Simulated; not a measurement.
# Rh(111) / 5.0 Å vacuum / Rh(111): how fine must the k-mesh be?, part 2 of 2

A convergence test of the meshes for Rh(111) / 5.0 Å vacuum / Rh(111).

unnamed code; plane-wave DFT, PBE, PAW files; density and current solved under bias between two reservoirs (Landauer), atoms on ideal sites; PAW set soft_1.

So far: The starting structure; Transmission mesh of span 12 Å; Transmission mesh of span 25 Å.

### Step 4. Transmission mesh of span 50 Å

This rung takes 8×8 points for the density and 22×22 for the transmission; the ladder names a rung by the width, 50 Å, that the transmission's count times the spacing of lattice rows has to reach.

input.yaml

```yaml
crystal:
  lattice:
    - [2.6891977995, 0.0, 0.0]
    - [-1.3445988998, 2.3289136102, 0.0]
    - [0.0, 0.0, 67.3058577926]
  atoms:
    - { symbol: Rh, position: [0.0, 0.0, 0.1040028347] }
    - { symbol: Rh, position: [0.3333333333, 0.6666666667, 0.1366258616] }
    - { symbol: Rh, position: [0.6666666667, 0.3333333333, 0.1692488884] }
    - { symbol: Rh, position: [0.0, 0.0, 0.2018719153] }
    - { symbol: Rh, position: [0.3333333333, 0.6666666667, 0.2344949422] }
    - { symbol: Rh, position: [0.6666666667, 0.3333333333, 0.2671179691] }
    - { symbol: Rh, position: [0.0, 0.0, 0.299740996] }
    - { symbol: Rh, position: [0.3333333333, 0.6666666667, 0.3323640229] }
    - { symbol: Rh, position: [0.6666666667, 0.3333333333, 0.3649870498] }
    - { symbol: Rh, position: [0.0, 0.0, 0.3976100767] }
    - { symbol: Rh, position: [0.3333333333, 0.6666666667, 0.4302331036] }
    - { symbol: Rh, position: [0.6666666667, 0.3333333333, 0.4628561305] }
    - { symbol: Rh, position: [0.3333333333, 0.6666666667, 0.5371438695] }
    - { symbol: Rh, position: [0.6666666667, 0.3333333333, 0.5697668964] }
    - { symbol: Rh, position: [0.0, 0.0, 0.6023899233] }
    - { symbol: Rh, position: [0.3333333333, 0.6666666667, 0.6350129502] }
    - { symbol: Rh, position: [0.6666666667, 0.3333333333, 0.6676359771] }
    - { symbol: Rh, position: [0.0, 0.0, 0.700259004] }
    - { symbol: Rh, position: [0.3333333333, 0.6666666667, 0.7328820309] }
    - { symbol: Rh, position: [0.6666666667, 0.3333333333, 0.7655050578] }
    - { symbol: Rh, position: [0.0, 0.0, 0.7981280847] }
    - { symbol: Rh, position: [0.3333333333, 0.6666666667, 0.8307511116] }
    - { symbol: Rh, position: [0.6666666667, 0.3333333333, 0.8633741384] }
    - { symbol: Rh, position: [0.0, 0.0, 0.8959971653] }
kpoints:
  mp_grid: { grid: [8, 8, 1] }
hamiltonian:
  xc: pbe
  pseudopotentials: { kind: paw, paw: { folder: soft_1 } }
scf:
  occupations: { method: fermi_dirac, width: 0.1 }
  max_iter: 80
output:
  current_voltage:
    leads: [[5, 6], [17, 18]]
    bias: [0.5]
    kmesh: [22, 22]
    de: 0.036
    electrode_ends: [11, 12]
  write_potential: true
  write_density: true
  volumetric_format: npy
```

Launch:

```bash
$ dft run input.yaml --threads 4 --pin off --max-ram 15360MiB --backend cpu --events-out ev --progress --plain --runs-dir out
```

Numbers of over 12 decimals in the logs are rounded to 6 here.

Output:

```text
[...]
Crystal: 24 atoms, lattice volume = 421.530 Å³
Basis set: ecut = 420 eV, 8367 PW (Γ)
Bands: 245, of which v1, the nominal top of the filled ones, is band 204 counted from 1 (203 counted from 0)
Symmetry: 12 space group operations
[...]
k-points: 10 of 64
[...]
SCF iter   1: F=—  HF=-153678.368308 eV  |F-HF|=—  |Δ(HF+E_count)|=         —  Δρ=9.49e-2  dr2=4.39e1  ethr=3.10e-3  ⟨swp⟩=5.9  Hψ=8302  notcnv=0  defer=41
[...]
SCF iter  12: F=-153667.546001 eV  HF=-153667.546001 eV  |F-HF|=3.76e-8  |Δ(HF+E_count)|=   4.77e-9  Δρ=1.09e-6  dr2=4.14e-8  ethr=2.45e-11  ⟨swp⟩=2.8  Hψ=4639  notcnv=0
SCF 1 converged in 12 iterations: F = -153667.546001 eV  dr2 = 4.14e-8
[...]
bias +0 V, iteration  1: dr2 4.53e-2 eV, mean Fermi level 16.4468 eV
bias +0 V, iteration  2: dr2 2.68e-3 eV, mean Fermi level 16.4471 eV
bias +0 V, iteration  3: dr2 5.91e-4 eV, mean Fermi level 16.4455 eV
bias +0 V, iteration  4: dr2 2.33e-5 eV, mean Fermi level 16.4474 eV
bias +0 V, iteration  5: dr2 6.19e-6 eV, mean Fermi level 16.4484 eV
bias +0 V, iteration  6: dr2 4.85e-7 eV, mean Fermi level 16.4486 eV
bias +0 V, iteration  7: dr2 5.50e-8 eV, mean Fermi level 16.4487 eV
bias +0.5 V, iteration  1: dr2 2.38e3 eV, mean Fermi level 16.4385 eV
bias +0.5 V, iteration  2: dr2 4.90e2 eV, mean Fermi level 16.4559 eV
bias +0.5 V, iteration  3: dr2 2.54e-1 eV, mean Fermi level 16.4434 eV
bias +0.5 V, iteration  4: dr2 6.88e-2 eV, mean Fermi level 16.4478 eV
bias +0.5 V, iteration  5: dr2 6.86e-3 eV, mean Fermi level 16.4487 eV
bias +0.5 V, iteration  6: dr2 6.34e-5 eV, mean Fermi level 16.4488 eV
bias +0.5 V, iteration  7: dr2 2.98e-5 eV, mean Fermi level 16.4488 eV
bias +0.5 V, iteration  8: dr2 1.60e-5 eV, mean Fermi level 16.4488 eV
bias +0.5 V, iteration  9: dr2 3.87e-6 eV, mean Fermi level 16.4488 eV
bias +0.5 V, iteration 10: dr2 2.50e-6 eV, mean Fermi level 16.4488 eV
bias +0.5 V, iteration 11: dr2 1.38e-7 eV, mean Fermi level 16.4488 eV
bias +0.5 V, iteration 12: dr2 1.21e-8 eV, mean Fermi level 16.4488 eV
transmission: 221 of 2184 steps passed
transmission: 437 of 2184 steps passed
[...]
transmission: 2184 of 2184 steps passed
[...]
SCF converged after 12 iterations
Free energy (F): -153667.546001 eV
[...]
Internal energy: -153666.265073 eV  (E = F + TS)
E sigma→0 (E₀):  -153666.905537 eV
Entropy (-TS):   -1.280928 eV (-53.372 meV/atom)
Fermi energy:    16.445754 eV
[...]
--- Band table (eV; the first three rows and the last of 10) ---
  k-point 0: bands = [... 200 lower, 15.4263, 15.4263, 15.4997, 15.4997, 15.4998, 15.4998, 15.6710, 15.6710, ... 37 higher]
  k-point 1: bands = [... 200 lower, 15.2840, 15.2841, 15.2908, 15.3637, 15.4111, 15.4807, 15.4808, 15.4899, ... 37 higher]
  k-point 2: bands = [... 200 lower, 15.4748, 15.4748, 15.5043, 15.5414, 15.6102, 15.6104, 15.7372, 15.7374, ... 37 higher]
  k-point 9: bands = [... 200 lower, 16.5981, 16.5983, 16.6470, 16.6490, 16.7713, 16.7718, 16.7855, 16.7865, ... 37 higher]
--- Current–voltage curve ---
[...]
electrodes : end at 31.15 and 36.15 Å
  density    : 256 bands, filled at a thermal energy of 1.000e-1 eV; current at 300 K
[...]
At 0 V the conductance is 5.7692e-6 S, 9.2117e13 S/m².
```

Wall time 5.6 min (4 threads of Arm Neoverse V1, shared host); peak memory 3.3 GiB; 19 min of CPU time.

Numbers from this step:

```yaml
free_energy: -153667.5460 eV
energy_at_zero_smearing: -153666.9055 eV
fermi_energy: 16.45 eV
conductance_at_0_v: 9.21e13 S/m²
conductance_at_0_v_per_cell: 0.07446 G₀
current_at_0p5_v: 2.73e-6 A
voltage_drop_at_0p5_v: 0.4889 V
cell_area: 6.263 Å²
i_v_at_the_lowest_positive_bias_per_cell: 0.07039 G₀
```

Cell area 6.263 Å². The current through one cell, I by bias:

```
bias (V)  current through one cell, I (μA)
   0.000                                 0
   0.500                              2.73
```

Curves for up to five of the biases; the window between the two Fermi levels is ±V/2. Transmission per spin, zone mean against energy, zero at the mean Fermi level; read off at these points:

```
energy (eV)     0 V   0.5 V
     -0.540       -  0.0897
     -0.504       -  0.0811
     -0.468       -  0.0638
     -0.432       -  0.0677
     -0.396       -  0.0749
     -0.360       -  0.0854
     -0.324       -  0.0876
     -0.288  0.0809  0.0856
     -0.252  0.0764  0.0812
     -0.216  0.0656  0.0747
     -0.180  0.0657  0.0728
     -0.144  0.0654  0.0738
     -0.108  0.0686  0.0820
     -0.072  0.0823  0.0720
     -0.036  0.0763  0.0664
      0.000  0.0735  0.0654
      0.036  0.0741  0.0566
      0.072  0.0737  0.0604
      0.108  0.0731  0.0641
      0.144  0.0755  0.0691
      0.180  0.0741  0.0743
      0.216  0.0707  0.0724
      0.252  0.0693  0.0664
      0.288  0.0663  0.0626
      0.324       -  0.0606
      0.360       -  0.0602
      0.396       -  0.0596
      0.432       -  0.0589
      0.468       -  0.0589
      0.504       -  0.0574
      0.540       -  0.0570
```

Open channels of the leads at 0 V, zone mean against energy, zero at the Fermi level:

```
energy (eV)  channels left  channels right
     -0.288           1.64            1.64
     -0.252           1.71            1.71
     -0.216           1.71            1.71
     -0.180           1.76            1.76
     -0.144           1.74            1.74
     -0.108           1.74            1.74
     -0.072           1.82            1.82
     -0.036           1.82            1.82
      0.000           1.76            1.76
      0.036           1.79            1.79
      0.072           1.82            1.82
      0.108           1.83            1.83
      0.144           1.83            1.83
      0.180           1.88            1.88
      0.216           1.90            1.90
      0.252           1.88            1.88
      0.288           1.87            1.87
```

Table of Hartree potential energy less that at 0 V, planar mean, 0.5 V by z:

```
z (Å)  Hartree potential energy less that at 0 V, planar mean, 0.5 V (eV)
  0.0                                                            -0.00291
  2.5                                                               0.115
  5.0                                                               0.227
  7.5                                                               0.250
 10.0                                                               0.249
 12.5                                                               0.248
 15.0                                                               0.247
 17.5                                                               0.247
 20.0                                                               0.247
 22.5                                                               0.248
 25.0                                                               0.245
 27.5                                                               0.243
 30.0                                                               0.243
 32.5                                                               0.213
 35.0                                                              -0.226
 37.5                                                              -0.242
 40.0                                                              -0.243
 42.5                                                              -0.247
 45.0                                                              -0.247
 47.5                                                              -0.246
 50.0                                                              -0.246
 52.5                                                              -0.247
 55.0                                                              -0.248
 57.5                                                              -0.250
 60.0                                                              -0.249
 62.5                                                              -0.222
 65.0                                                              -0.111
```

The biased cycles converged, and the potential of a lead differs from one period to the next by at most 27 meV, within some hundredths of an eV as wanted.

### Step 5. Transmission mesh of span 90 Å

This rung takes 13×13 points for the density and 40×40 for the transmission; the ladder names a rung by the width, 90 Å, that the transmission's count times the spacing of lattice rows has to reach.

Edit input.yaml of step 4 so:

```diff
@@ -31,3 +31,3 @@
 kpoints:
-  mp_grid: { grid: [8, 8, 1] }
+  mp_grid: { grid: [13, 13, 1] }
 hamiltonian:
@@ -42,3 +42,3 @@
     bias: [0.5]
-    kmesh: [22, 22]
+    kmesh: [40, 40]
     de: 0.036
```

Output:

```text
[...]
Crystal: 24 atoms, lattice volume = 421.530 Å³
Basis set: ecut = 420 eV, 8367 PW (Γ)
Bands: 245, of which v1, the nominal top of the filled ones, is band 204 counted from 1 (203 counted from 0)
Symmetry: 12 space group operations
[...]
k-points: 21 of 169
[...]
SCF iter   1: F=—  HF=-153678.741731 eV  |F-HF|=—  |Δ(HF+E_count)|=         —  Δρ=9.52e-2  dr2=4.12e1  ethr=3.10e-3  ⟨swp⟩=6.0  Hψ=17311  notcnv=0  defer=111
[...]
SCF iter  12: F=-153667.783168 eV  HF=-153667.783168 eV  |F-HF|=2.76e-8  |Δ(HF+E_count)|=   4.39e-9  Δρ=9.81e-7  dr2=3.21e-8  ethr=2.45e-11  ⟨swp⟩=10.9  Hψ=14557  notcnv=0
SCF 1 converged in 12 iterations: F = -153667.783168 eV  dr2 = 3.21e-8
[...]
bias +0 V, iteration  1: dr2 3.52e-2 eV, mean Fermi level 16.4224 eV
bias +0 V, iteration  2: dr2 3.55e-3 eV, mean Fermi level 16.4235 eV
bias +0 V, iteration  3: dr2 5.42e-4 eV, mean Fermi level 16.4217 eV
bias +0 V, iteration  4: dr2 2.17e-5 eV, mean Fermi level 16.4237 eV
bias +0 V, iteration  5: dr2 6.25e-6 eV, mean Fermi level 16.4247 eV
bias +0 V, iteration  6: dr2 7.53e-7 eV, mean Fermi level 16.4249 eV
bias +0 V, iteration  7: dr2 6.98e-8 eV, mean Fermi level 16.4250 eV
bias +0.5 V, iteration  1: dr2 1.97e3 eV, mean Fermi level 16.4097 eV
bias +0.5 V, iteration  2: dr2 3.03e2 eV, mean Fermi level 16.4332 eV
bias +0.5 V, iteration  3: dr2 2.74e0 eV, mean Fermi level 16.4210 eV
bias +0.5 V, iteration  4: dr2 2.31e-3 eV, mean Fermi level 16.4246 eV
bias +0.5 V, iteration  5: dr2 2.32e-4 eV, mean Fermi level 16.4259 eV
bias +0.5 V, iteration  6: dr2 2.54e-5 eV, mean Fermi level 16.4258 eV
bias +0.5 V, iteration  7: dr2 2.96e-6 eV, mean Fermi level 16.4258 eV
bias +0.5 V, iteration  8: dr2 4.77e-7 eV, mean Fermi level 16.4258 eV
bias +0.5 V, iteration  9: dr2 7.08e-8 eV, mean Fermi level 16.4257 eV
transmission: 647 of 6468 steps passed
transmission: 1295 of 6468 steps passed
[...]
transmission: 6468 of 6468 steps passed
[...]
SCF converged after 12 iterations
Free energy (F): -153667.783168 eV
[...]
Internal energy: -153666.606076 eV  (E = F + TS)
E sigma→0 (E₀):  -153667.194622 eV
Entropy (-TS):   -1.177092 eV (-49.046 meV/atom)
Fermi energy:    16.421200 eV
[...]
--- Band table (eV; the first three rows and the last of 21) ---
  k-point 0: bands = [... 200 lower, 15.4172, 15.4172, 15.4875, 15.4875, 15.4875, 15.4875, 15.6599, 15.6599, ... 37 higher]
  k-point 1: bands = [... 200 lower, 15.4235, 15.4474, 15.4825, 15.4925, 15.4926, 15.4957, 15.5763, 15.5763, ... 37 higher]
  k-point 2: bands = [... 200 lower, 15.1516, 15.2243, 15.2562, 15.2563, 15.3414, 15.4073, 15.4685, 15.4686, ... 37 higher]
  k-point 20: bands = [... 200 lower, 16.6299, 16.6304, 16.6745, 16.6756, 16.6914, 16.6918, 16.7549, 16.7555, ... 37 higher]
--- Current–voltage curve ---
[...]
electrodes : end at 31.15 and 36.15 Å
  density    : 258 bands, filled at a thermal energy of 1.000e-1 eV; current at 300 K
[...]
At 0 V the conductance is 5.8789e-6 S, 9.3868e13 S/m².
```

Wall time 13 min (4 threads); peak memory 4 GiB.

Numbers from this step:

```yaml
free_energy: -153667.7832 eV
energy_at_zero_smearing: -153667.1946 eV
fermi_energy: 16.42 eV
conductance_at_0_v: 9.39e13 S/m²
conductance_at_0_v_per_cell: 0.07588 G₀
current_at_0p5_v: 2.75e-6 A
voltage_drop_at_0p5_v: 0.4857 V
i_v_at_the_lowest_positive_bias_per_cell: 0.07102 G₀
```

Cell area 6.263 Å². The current through one cell, I by bias:

```
bias (V)  current through one cell, I (μA)
   0.000                                 0
   0.500                              2.75
```

Curves for up to five of the biases; the window between the two Fermi levels is ±V/2. Transmission per spin, zone mean against energy, zero at the mean Fermi level; read off at these points:

```
energy (eV)     0 V   0.5 V
     -0.540       -  0.0709
     -0.504       -  0.0820
     -0.468       -  0.0771
     -0.432       -  0.0798
     -0.396       -  0.0790
     -0.360       -  0.0726
     -0.324       -  0.0723
     -0.288  0.0733  0.0722
     -0.252  0.0840  0.0813
     -0.216  0.0779  0.0814
     -0.180  0.0880  0.0711
     -0.144  0.0862  0.0731
     -0.108  0.0706  0.0722
     -0.072  0.0700  0.0702
     -0.036  0.0732  0.0716
      0.000  0.0808  0.0719
      0.036  0.0761  0.0712
      0.072  0.0726  0.0724
      0.108  0.0732  0.0707
      0.144  0.0735  0.0655
      0.180  0.0699  0.0652
      0.216  0.0684  0.0666
      0.252  0.0688  0.0659
      0.288  0.0700  0.0626
      0.324       -  0.0616
      0.360       -  0.0602
      0.396       -  0.0592
      0.432       -  0.0588
      0.468       -  0.0596
      0.504       -  0.0595
      0.540       -  0.0597
```

Table of open channels of the leads at 0 V, zone mean by energy, zero at the Fermi level:

```
energy (eV)  channels left  channels right
     -0.288           1.71            1.71
     -0.252           1.71            1.71
     -0.216           1.73            1.73
     -0.180           1.74            1.74
     -0.144           1.73            1.73
     -0.108           1.70            1.70
     -0.072           1.71            1.71
     -0.036           1.70            1.70
      0.000           1.77            1.77
      0.036           1.80            1.80
      0.072           1.85            1.85
      0.108           1.88            1.88
      0.144           1.87            1.87
      0.180           1.88            1.88
      0.216           1.89            1.89
      0.252           1.92            1.92
      0.288           1.95            1.95
```

Table of Hartree potential energy less that at 0 V, planar mean, 0.5 V by z:

z (Å), Hartree potential energy less that at 0 V, planar mean, 0.5 V (eV) and a bar from the least value:
```
      0.0      0.000 ###############
      2.5      0.117 ######################
      5.0      0.229 #############################
      7.5      0.250 ##############################
     10.0      0.250 ##############################
     12.5      0.249 ##############################
     15.0      0.247 ##############################
     17.5      0.246 ##############################
     20.0      0.246 ##############################
     22.5      0.247 ##############################
     25.0      0.243 ##############################
     27.5      0.239 #############################
     30.0      0.237 #############################
     32.5      0.199 ###########################
     35.0     -0.224 ##
     37.5     -0.241 
     40.0     -0.241 
     42.5     -0.245 
     45.0     -0.246 
     47.5     -0.244 
     50.0     -0.244 
     52.5     -0.246 
     55.0     -0.247 
     57.5     -0.249 
     60.0     -0.249 
     62.5     -0.221 ##
     65.0     -0.108 ########
```

The conductance at 0 V is 9.4e13 S/m², 1.9 % over the 9.2e13 S/m² of the last finished run.

### Step 6. The ladder

This step: plane-wave DFT, PBE, PAW files; density and current solved under bias between two reservoirs (Landauer), atoms on ideal sites; current against the mesh across the current; PAW set soft_1.

Current at 0.5 V against span of the transmission's mesh:

```
span of the transmission's mesh (Å)  current at 0.5 V (μA)
                               12.0                   2.40
                               25.0                   2.81
                               50.0                   2.73
                               90.0                   2.75
```

Conductance at 0 V against span of the transmission's mesh:

```
span of the transmission's mesh (Å)  conductance at 0 V (S/m²)
                               12.0                     8.0e13
                               25.0                     8.4e13
                               50.0                     9.2e13
                               90.0                     9.4e13
```

### Step 7. Outcome

| Quantity | Value |
| --- | --- |
| current at 0.5 V, least span asked of the mesh across the current 50 Å | 2.727 µA |
| current at 0.5 V, least span asked of the mesh across the current 90 Å | 2.752 µA |

**Reading.** Over the ladder the current at 0.5 V spans 17 %. Against the dearest finished run (13 min), the cheapest (3.6 min) is 13 % off in the current and the next-dearest (5.6 min) 0.89 %. The dearest run is a reference, not a converged limit. Both meshes change along the ladder, but the two middle rungs share the density's mesh: between them the current moves by 3.1 %, the effect of the transmission's mesh alone. On every other k-point the current of the dearest run differs by up to 2.8 % (at 0.5 V), a sign, though no proof, that the mesh serves. The drop across the junction at 0.5 V runs from 0.486 to 0.489 V, and the leads' misfit from 21 to 28 meV.

[Logs are printed without paths, hosts, clocks, repeated set-up lines and the standing remarks that a program may print on its own settings, such as how far it seeks lower states.]

[Hosts, paths, dates, database ids (printed as entryN), source tags and the programs' standing remarks are cut or masked in the printed files.]
